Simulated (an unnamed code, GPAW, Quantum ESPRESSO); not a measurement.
# Graphene with a H2 pair in every 8 sites: bands and core levels, part 2 of 9

Wanted: the XPS lines and the band structure of graphene with a H2 pair in every 8 sites.

unnamed code, Quantum ESPRESSO 7.5 and GPAW 26.7.0; DFT, LDA, plane-wave PAW, default files, scalar-relativistic (the session's first sound run).

So far. Step 2 (The plain sheet): The DOS is smeared over a finite mesh, so a small value at the Fermi level depends on both. At the Fermi level the DOS is 0.04 states/eV a cell, a small value.

## Step 3: Relaxation

System of this step: HC4. The cell holds 10 atoms: 2 H and 8 C. Its edges and angles: a = 4.934 Å, b = 4.934 Å, c = 16.778 Å, α = 90.0°, β = 90.0°, γ = 120.0°. It derives from C. How the cell was made: modified sheet; two atoms changed or added; group: H2. Vacuum lies along c.

Levels and vacuum steps follow bond lengths, so the atoms are relaxed first. A dipole correction cancels the field between unlike faces.

Contents of input.yaml:

```yaml
crystal:
  lattice:
    - [4.934, 0.0, 0.0]
    - [-2.467, 4.2729693423, 0.0]
    - [0.0, 0.0, 16.7779519778]
  atoms:
    - { symbol: H, position: [0.336035264, 0.669579823, 0.582785789], spin: 0.3 }
    - { symbol: C, position: [0.663609085, 0.330578409, 0.501481261] }
    - { symbol: C, position: [0.333228468, 0.172283437, 0.500993243], spin: 0.3 }
    - { symbol: C, position: [0.169938886, 0.837321356, 0.50090994], spin: 0.3 }
    - { symbol: C, position: [0.16190415, 0.328684251, 0.500589817], spin: 0.3 }
    - { symbol: C, position: [0.834904946, 0.666445207, 0.50028489], spin: 0.3 }
    - { symbol: C, position: [0.830563658, 0.164953552, 0.500174136], spin: 0.3 }
    - { symbol: C, position: [0.327920513, 0.666372856, 0.4997719], spin: 0.3 }
    - { symbol: C, position: [0.672115388, 0.834290872, 0.499709226], spin: 0.3 }
    - { symbol: H, position: [0.164164747, 0.329890479, 0.417214211], spin: 0.3 }
magnetization:
  spin_polarized: true
kpoints:
  mp_grid: { grid: [6, 6, 1] }
scf:
  occupations: { method: fermi_dirac, width: 0.03 }
  n_extra_bands: 10
hamiltonian:
  xc: lda
  pseudopotentials: { kind: paw }
output:
  forces: true
  write_potential: true
  volumetric_format: []
efield:
  axis: 3
  dipole_correction: true
relax:
  f_tol: 0.03
  max_steps: 45
```

On the command line:

```sh
$ dft run input.yaml --threads 8 --pin off --max-ram 22528MiB --backend cpu --events-out ev --progress --plain --runs-dir out
```

Numbers of over 12 decimals in the logs are rounded to 6 here.

Output:

```text
Warning: the band count 27 (scf.n_extra_bands) hosts the net moment |M| = 2.7000 μB (N_el = 34) but caps the reachable moment at 2·n_bands − N_el = 20.0000 μB, below the 29 bands that the automatic rule leaves for it — a moment growing past the seed, or the majority channel's smearing tail, pins there with fewer empty majority states than that count leaves; raise or omit scf.n_extra_bands unless the cap is intended
[...]
Crystal: 10 atoms, lattice volume = 353.727 Å³
Basis set: ecut = 420 eV, 6951 PW (Γ)
Bands: 27, of which v1, the nominal top of the filled ones, is band 17 counted from 1 (16 counted from 0)
Symmetry: 1 space group operations
k-points: 20 of 36 (time reversal used)
[...]
Starting moments: Σ|m| = 2.7 μB on 9 of 10 sites
[...]
SCF iter   1: F=—  HF=-1976.325950 eV  |F-HF|=—  |Δ(HF+E_count)|=         —  Δρ=3.62e-2 (↑2.78e-2 ↓3.62e-2)  dr2=1.54e1  dr2_m=3.35e-1  M=0.294 μB ∫|m|=0.345 μB  β_m=0.30  ethr=3.10e-3  p=-0.000 e·Å  D=-2.31e-8 V/Å  ΔV_dip=0.00 eV  dr2_dipole=2.88e-4  V_vac-E_F(+/−)=7.18/7.18 eV  ⟨swp⟩=9.8  Hψ=6782  notcnv=0
efield: sawtooth ramp at fractional position 0.9500 (placed from the atoms, in the widest stretch of the axis that holds none; the zero of the levels goes with the place), width 0.1000; the density the first Hamiltonian is built on has a dipole p = -0.000 e·Å; the dipole correction subtracts the counter field D = -2.31e-8 V/Å, which shifts the + side's vacuum level by +0.00 eV against the − side's; the planar-averaged density in the ramp window peaks in size at 2.7e-7 e/Å³
[...]
spin=Collinear: Resta preconditioning applied to the charge; magnetization (m = ρ↑ − ρ↓) channel mixes plain (no charge-response kernel on spin).
SCF iter   2: F=—  HF=-1972.363417 eV  |F-HF|=—  |Δ(HF+E_count)|=    3.96e0  Δρ=2.28e-2 (↑1.66e-2 ↓2.28e-2)  dr2=4.16e0  dr2_m=1.97e-1  M=0.127 μB ∫|m|=0.230 μB  β_m=0.30  ethr=3.10e-3  p=-0.007 e·Å  D=-3.77e-3 V/Å  ΔV_dip=0.06 eV  dr2_dipole=1.36e-4  V_vac-E_F(+/−)=5.50/5.43 eV  ⟨swp⟩=3.0  Hψ=2488  notcnv=0  defer=165  κ⁻¹=1.0e0(r=1)
[...]
SCF iter   7: F=—  HF=-1971.041824 eV  |F-HF|=—  |Δ(HF+E_count)|=   6.65e-3  Δρ=1.56e-3 (↑1.56e-3 ↓1.55e-3)  dr2=4.04e-5  dr2_m=7.81e-3  M=0.072 μB ∫|m|=0.103 μB  β_m=0.36  ethr=1.76e-6  p=0.002 e·Å  D=1.24e-3 V/Å  ΔV_dip=-0.02 eV  dr2_dipole=1.90e-6  V_vac-E_F(+/−)=3.98/4.00 eV  ⟨swp⟩=2.3  Hψ=1580  notcnv=0  defer=149
[...]
spin-set hold released at iteration 7 (site moments contracting): the magnetisation degrees of freedom join the quasi-Newton model from the next iteration; the mixer history was flushed
SCF iter   8: F=—  HF=-1971.046175 eV  |F-HF|=—  |Δ(HF+E_count)|=   4.35e-3  Δρ=1.08e-3 (↑1.08e-3 ↓1.08e-3)  dr2=2.83e-5  dr2_m=3.79e-3  M=0.057 μB ∫|m|=0.083 μB  β_m=1.16  ethr=6.62e-8  p=0.002 e·Å  D=9.50e-4 V/Å  ΔV_dip=-0.02 eV  dr2_dipole=9.11e-7  V_vac-E_F(+/−)=3.98/4.00 eV  ⟨swp⟩=12.2  Hψ=9326  notcnv=0  κ⁻¹=1.0e0(r=1)
density mixer auto → broyden: no gap read (density of states about μ 0.37 of a free-electron gas's, 38 screened modes)
SCF iter   9: F=—  HF=-1971.050847 eV  |F-HF|=—  |Δ(HF+E_count)|=   4.67e-3  Δρ=1.32e-4 (↑1.32e-4 ↓1.15e-4)  dr2=5.46e-5  dr2_m=4.38e-5  M=0.010 μB ∫|m|=0.021 μB  β_m=1.20  ethr=6.62e-8  p=0.003 e·Å  D=1.58e-3 V/Å  ΔV_dip=-0.03 eV  dr2_dipole=7.74e-6  V_vac-E_F(+/−)=3.97/4.00 eV  ⟨swp⟩=14.3  Hψ=10144  notcnv=0  κ⁻¹=3.1e-2(r=2)
[...]
SCF iter  16: F=-1971.051012 eV  HF=-1971.051012 eV  |F-HF|=7.30e-9  |Δ(HF+E_count)|=   1.39e-7  Δρ=2.08e-7 (↑2.08e-7 ↓2.06e-7)  dr2=1.69e-10  dr2_m=9.24e-11  M=-0.000 μB ∫|m|=0.000 μB  ethr=7.82e-12  p=0.002 e·Å  D=1.19e-3 V/Å  ΔV_dip=-0.02 eV  dr2_dipole=2.08e-12  V_vac-E_F(+/−)=3.98/3.99 eV  ⟨swp⟩=5.5  Hψ=5932  notcnv=0
WARN: the starting moments were not kept: the SCF closed with an absolute magnetisation of 7.5e-5 μB, where they sum to 2.7 μB in size (9 sites). That is at most 0.1 of that sum. Measured as dr2_m measures the in/out step, that magnetisation stands 6.5e-10 eV from none, at or under the dr2_threshold of 2.3e-5 eV: it is no larger than a step whose dr2_m would equal this threshold. The system may hold no moment; this S [...]
SCF 1 converged in 16 iterations: F = -1971.051012 eV  dr2 = 1.69e-10
[...]
relax step   1: F+E_penalty+E_count = -1971.05101194 eV  Δ(F+E_penalty+E_count) = +0.000e0 eV  max|allowed force component| = 6.419e0 eV/Å  Δτ_max = 0.0000 Å  (16 SCF iters, dr2 threshold 2.25e-5 eV, accepted)
[...]
Starting moments: Σ|m| = 2.7 μB on 9 of 10 sites; this step starts from the density that it was given
[...]
iter 1 solved again at ethr=1.17e-3 eV; its pass at ethr=3.10e-3 eV (dr2=3.97e-1 eV) is discarded
SCF iter   1: F=—  HF=-1973.169825 eV  |F-HF|=—  |Δ(HF+E_count)|=         —  Δρ=7.56e-3 (↑7.01e-3 ↓7.56e-3)  dr2=4.11e-1  dr2_m=4.48e-3  M=0.001 μB ∫|m|=0.027 μB  β_m=0.30  ethr=1.17e-3  p=0.002 e·Å  D=1.19e-3 V/Å  ΔV_dip=-0.02 eV  dr2_dipole=7.49e-6  V_vac-E_F(+/−)=4.40/4.42 eV  ⟨swp⟩=1.0  Hψ=6610  notcnv=0  defer=88
efield: sawtooth ramp at fractional position 0.9500 (handed on by an earlier solve), width 0.1000; the density the first Hamiltonian is built on has a dipole p = 0.002 e·Å; the dipole correction subtracts the counter field D = 1.19e-3 V/Å, which shifts the + side's vacuum level by -0.02 eV against the − side's; the planar-averaged density in the ramp window peaks in size at 9.4e-7 e/Å³
[...]
SCF iter   2: F=—  HF=-1973.077950 eV  |F-HF|=—  |Δ(HF+E_count)|=   9.19e-2  Δρ=4.91e-3 (↑4.54e-3 ↓4.91e-3)  dr2=1.51e-1  dr2_m=2.37e-3  M=0.001 μB ∫|m|=0.021 μB  β_m=0.30  ethr=1.17e-3  p=0.001 e·Å  D=5.40e-4 V/Å  ΔV_dip=-0.01 eV  dr2_dipole=1.33e-6  V_vac-E_F(+/−)=4.28/4.29 eV  ⟨swp⟩=1.9  Hψ=968  notcnv=0  defer=88  κ⁻¹=1.0e0(r=1)
density mixer auto → broyden: gapped, where msr1 would fit the directions that read negative (density of states about μ 0.24 of a free-electron gas's, 38 screened modes)
SCF iter   3: F=—  HF=-1973.038003 eV  |F-HF|=—  |Δ(HF+E_count)|=   3.99e-2  Δρ=1.20e-3 (↑1.20e-3 ↓1.19e-3)  dr2=7.35e-3  dr2_m=3.91e-4  M=0.001 μB ∫|m|=0.009 μB  β_m=0.33  ethr=4.45e-4  p=0.002 e·Å  D=9.69e-4 V/Å  ΔV_dip=-0.02 eV  dr2_dipole=9.86e-6  V_vac-E_F(+/−)=4.08/4.10 eV  ⟨swp⟩=2.4  Hψ=1647  notcnv=0  defer=141  κ⁻¹=4.1e-2(r=2)
[...]
SCF iter   8: F=-1973.038202 eV  HF=-1973.038202 eV  |F-HF|=8.42e-8  |Δ(HF+E_count)|=   1.40e-7  Δρ=5.99e-6 (↑5.46e-6 ↓5.99e-6)  dr2=2.08e-7  dr2_m=2.87e-8  M=0.000 μB ∫|m|=0.000 μB  ethr=5.44e-9  p=0.001 e·Å  D=3.70e-4 V/Å  ΔV_dip=-0.01 eV  dr2_dipole=7.86e-11  V_vac-E_F(+/−)=3.99/4.00 eV  ⟨swp⟩=7.4  Hψ=6825  notcnv=0
the starting moments were not kept: the SCF closed with an absolute magnetisation of 1.3e-4 μB, where they sum to 2.7 μB in size (9 sites). That is at most 0.1 of that sum. Measured as dr2_m measures the in/out step, that magnetisation stands 2.8e-9 eV from none, at or under the dr2_threshold of 1.0e-4 eV: it is no larger than a step whose dr2_m would equal this threshold.
SCF 2 converged in 8 iterations: F = -1973.038202 eV  dr2 = 2.08e-7
[...]
relax step   2: F+E_penalty+E_count = -1973.03820209 eV  Δ(F+E_penalty+E_count) = -1.987e0 eV  max|allowed force component| = 4.033e0 eV/Å  Δτ_max = 0.1988 Å  (8 SCF iters, dr2 threshold 1.00e-4 eV, accepted)
SCF iter   1: F=—  HF=-1972.687819 eV  |F-HF|=—  |Δ(HF+E_count)|=         —  Δρ=1.66e-2 (↑1.35e-2 ↓1.66e-2)  dr2=1.96e0  dr2_m=1.72e-2  M=0.000 μB ∫|m|=0.044 μB  β_m=0.30  ethr=3.10e-3  p=0.001 e·Å  D=3.71e-4 V/Å  ΔV_dip=-0.01 eV  dr2_dipole=2.22e-5  V_vac-E_F(+/−)=4.39/4.39 eV  ⟨swp⟩=7.3  Hψ=5510  notcnv=0  defer=9
[...]
SCF iter  10: F=-1971.919657 eV  HF=-1971.919657 eV  |F-HF|=8.43e-9  |Δ(HF+E_count)|=   2.01e-8  Δρ=2.04e-6 (↑2.04e-6 ↓1.61e-6)  dr2=1.77e-8  dr2_m=2.78e-9  M=-0.000 μB ∫|m|=0.000 μB  ethr=2.49e-10  p=0.001 e·Å  D=3.26e-4 V/Å  ΔV_dip=-0.01 eV  dr2_dipole=4.51e-12  V_vac-E_F(+/−)=4.05/4.06 eV  ⟨swp⟩=6.6  Hψ=6310  notcnv=0
[...]
SCF 3 converged in 10 iterations: F = -1971.919657 eV  dr2 = 1.77e-8
[...]
relax step   3: F+E_penalty+E_count = -1971.91965730 eV  Δ(F+E_penalty+E_count) = +1.119e0 eV  max|allowed force component| = 1.272e1 eV/Å  Δτ_max = 0.1996 Å  (10 SCF iters, dr2 threshold 1.00e-4 eV, rejected (line search))
[...]
relax step   4: F+E_penalty+E_count = -1973.70717932 eV  Δ(F+E_penalty+E_count) = -6.690e-1 eV  max|allowed force component| = 1.873e0 eV/Å  Δτ_max = 0.0998 Å  (13 SCF iters, accepted)
[...]
relax step   5: F+E_penalty+E_count = -1973.87741869 eV  Δ(F+E_penalty+E_count) = -1.702e-1 eV  max|allowed force component| = 9.224e-1 eV/Å  Δτ_max = 0.1000 Å  (8 SCF iters, dr2 threshold 1.00e-4 eV, accepted)
[...]
relax step   6: F+E_penalty+E_count = -1973.92898075 eV  Δ(F+E_penalty+E_count) = -5.156e-2 eV  max|allowed force component| = 3.374e-1 eV/Å  Δτ_max = 0.0727 Å  (8 SCF iters, dr2 threshold 1.00e-4 eV, accepted)
[...]
relax step   7: F+E_penalty+E_count = -1973.93210511 eV  Δ(F+E_penalty+E_count) = -3.124e-3 eV  max|allowed force component| = 4.139e-2 eV/Å  Δτ_max = 0.0074 Å  (7 SCF iters, dr2 threshold 1.52e-5 eV, accepted)
SCF iter   1: F=—  HF=-1973.932264 eV  |F-HF|=—  |Δ(HF+E_count)|=         —  Δρ=9.67e-5 (↑6.76e-5 ↓9.67e-5)  dr2=4.74e-5  dr2_m=2.58e-6  M=0.000 μB ∫|m|=0.001 μB  β_m=0.30  ethr=5.56e-6  p=0.000 e·Å  D=5.68e-5 V/Å  ΔV_dip=-0.00 eV  dr2_dipole=3.30e-8  V_vac-E_F(+/−)=4.14/4.14 eV  ⟨swp⟩=2.0  Hψ=2467  notcnv=0  defer=154
[...]
SCF iter   8: F=-1973.932208 eV  HF=-1973.932208 eV  |F-HF|=1.23e-11  |Δ(HF+E_count)|=  7.94e-11  Δρ=9.65e-8 (↑9.65e-8 ↓7.83e-8)  dr2=2.35e-11  dr2_m=1.75e-11  M=-0.000 μB ∫|m|=0.000 μB  ethr=1.00e-12  p=0.000 e·Å  D=1.16e-5 V/Å  ΔV_dip=-0.00 eV  dr2_dipole=8.25e-14  V_vac-E_F(+/−)=4.14/4.14 eV  ⟨swp⟩=4.5  Hψ=4833  notcnv=0
[...]
SCF 8 converged in 8 iterations: F = -1973.932208 eV  dr2 = 2.35e-11
[...]
relax step   8: F+E_penalty+E_count = -1973.93220800 eV  Δ(F+E_penalty+E_count) = -1.029e-4 eV  max|allowed force component| = 4.873e-3 eV/Å  Δτ_max = 0.0033 Å  (8 SCF iters, accepted)
NSCF: frozen V_eff on 20 k-points
the band table was solved once a step of the walk had ended and its energy, with any forces and stress, was formed, with the checks that follow a solve (8481 applications of the Hamiltonian). They found nothing against the state; the energy, forces and stress were not computed again (output.eigenvalues in the input reference)
[...]
SCF converged after 8 iterations
Stability not checked: this state was not tested for a lower state beside it, because the mixer in use, unlike msr1, does not test its closes by its own steps (another_mixer; see scf.mixing.algorithm and scf.lower_state_search)
Magnetization: -0.0000 μB (17.0000 up, 17.0000 down)
Absolute magnetization: 0.0000 μB (∫|ρ↑−ρ↓|, with the PAW one-centre terms)
[...]
Per-site moments (μB) at R_I (Å): [(7.150819518382481e-8, 0.461360), (-1.0754863509437491e-7, 0.587597), (1.4232474046337155e-7, 0.567366), (-4.407073180586518e-8, 0.567366), (-2.624376259771833e-7, 0.461378), (-1.3025858789653052e-8, 0.587597), (1.3563063635406272e-7, 0.567369), (-7.122866719770689e-8, 0.461360), (-4.492969275315127e-8, 0.567369), (1.8325134285887402e-7, 0.461378)]
Free energy (F): -1973.932208 eV
[...]
Internal energy: -1973.932204 eV  (E = F + TS)
E sigma→0 (E₀):  -1973.932206 eV
Entropy (-TS):   -0.000004 eV (-0.000 meV/atom)
Fermi energy:    -1.860886 eV
Dipole field:    D = 0.000011 V/Å  (p = 0.000022 e·Å, saw-weighted, corrected)
Work function:   Φ+ = 4.1412 eV   Φ− = 4.1414 eV
Levels:          The Fermi level and band energies are counted from a zero that moves with the ramp; work functions are not
[...]
--- Forces (eV/Å), atoms counted from 1 ---
  atom   1  H     -0.00087031    -0.00207145     0.00138516
  atom   2  C     -0.00021435    -0.00205140     0.00349526
  atom   3  C     -0.00065230     0.00113303    -0.00093696
  atom   4  C     -0.00065902    -0.00007945     0.00149175
  atom   5  C      0.00085256    -0.00125009     0.00039507
  atom   6  C      0.00053631     0.00204977    -0.00487884
  atom   7  C      0.00083977     0.00052589    -0.00055513
  atom   8  C     -0.00012990     0.00105550    -0.00145776
  atom   9  C      0.00086624     0.00004393     0.00157058
  atom  10  H     -0.00056945     0.00064540    -0.00056670
  max |Σ_I F_I| component: 5.76e-5 eV/Å
--- Band table (eV; the first three rows and the last of 40) ---
  k-point 0 ↑: bands = [... 13 lower, -4.7858, -4.4679, -4.1773, -2.5567, -1.5872, 0.2741, 1.0943, 1.6418, ... 6 higher]
  k-point 1 ↑: bands = [... 13 lower, -5.3285, -4.8937, -4.1070, -3.5595, -0.2331, 0.4509, 1.2729, 1.8658, ... 6 higher]
  k-point 2 ↑: bands = [... 13 lower, -6.0742, -5.6161, -4.4890, -4.2301, 0.9546, 1.5534, 1.8288, 2.5508, ... 6 higher]
  k-point 19 ↓: bands = [... 13 lower, -6.9118, -5.8887, -5.5591, -2.4072, -0.6531, 2.1369, 2.8570, 3.2876, ... 6 higher]
--- Relaxed structure (8 steps of the walk, 7 accepted, 0 SCFs on fresh bases) ---
  F+E_penalty+E_count = -1973.93220800 eV   max|allowed force component| = 4.873e-3 eV/Å
  atoms:
    - { symbol: H, position: [0.307082, 0.615228, 0.585733] }
    - { symbol: C, position: [0.666108, 0.333401, 0.501508] }
    - { symbol: C, position: [0.332487, 0.160677, 0.498060] }
    - { symbol: C, position: [0.166357, 0.839369, 0.502725] }
    - { symbol: C, position: [0.169053, 0.339288, 0.480699] }
    - { symbol: C, position: [0.832734, 0.666656, 0.499279] }
    - { symbol: C, position: [0.827008, 0.160685, 0.498052] }
    - { symbol: C, position: [0.329805, 0.660780, 0.520088] }
    - { symbol: C, position: [0.671831, 0.839375, 0.502716] }
    - { symbol: H, position: [0.191919, 0.384941, 0.415056] }
```

It took 64 s on 8 threads of Arm Neoverse V1, shared host; peak memory 0.9 GiB; 7.5 min of CPU time.

Relaxation path:

```
step  energy less that of the first step (eV)  largest force component (eV/Å)
   1                                   0.0000                          6.4193
   2                                  -1.9872                          4.0328
   3                                  -0.8686                         12.7162
   4                                  -2.6562                          1.8729
   5                                  -2.8264                          0.9224
   6                                  -2.8780                          0.3374
   7                                  -2.8811                          0.0414
   8                                  -2.8812                          0.0049
```

Relaxation step 3 was tried and not accepted.

The atoms that moved most (Å):

```
atom      dx      dy      dz  length
  C8   0.023  -0.024   0.341   0.342
  C5   0.009   0.045  -0.334   0.337
 H10   0.001   0.235  -0.036   0.238
  H1  -0.009  -0.232   0.049   0.238
  C3   0.025  -0.050  -0.049   0.074
  C9  -0.014   0.022   0.050   0.057
  C7  -0.007  -0.018  -0.036   0.041
  C4  -0.023   0.009   0.030   0.039
```

Numbers from this step:

```yaml
free_energy: -1973.9322 eV
fermi_energy: -1.861 eV
symmetry_operations: 1
gap_on_the_k_mesh: 0.5680 eV
ionisation_potential_upper_face: 4.436 eV
upper_vacuum_level_less_the_lowest_empty_level_kohn_sham_affinity: 3.868 eV
ionisation_potential_lower_face: 4.436 eV
```

The relaxation ends 288 meV an atom lower, with a largest force component of 0.0049 eV/Å. No moment survives the cycle: this start ends non-magnetic.

(Part 2 of 9 ends here.)

[Logs are printed without paths, hosts, clocks, repeated set-up lines and the standing remarks that a program may print on its own settings, such as how far it seeks lower states.]

[Hosts, paths, dates, database ids (printed as entryN), source tags and the programs' standing remarks are cut or masked in the printed files.]

[Maps of the electrostatic potential energy from the unnamed code leave out the sawtooth potential of an applied field or a dipole correction, so their vacuum need not be flat; work functions include it.]
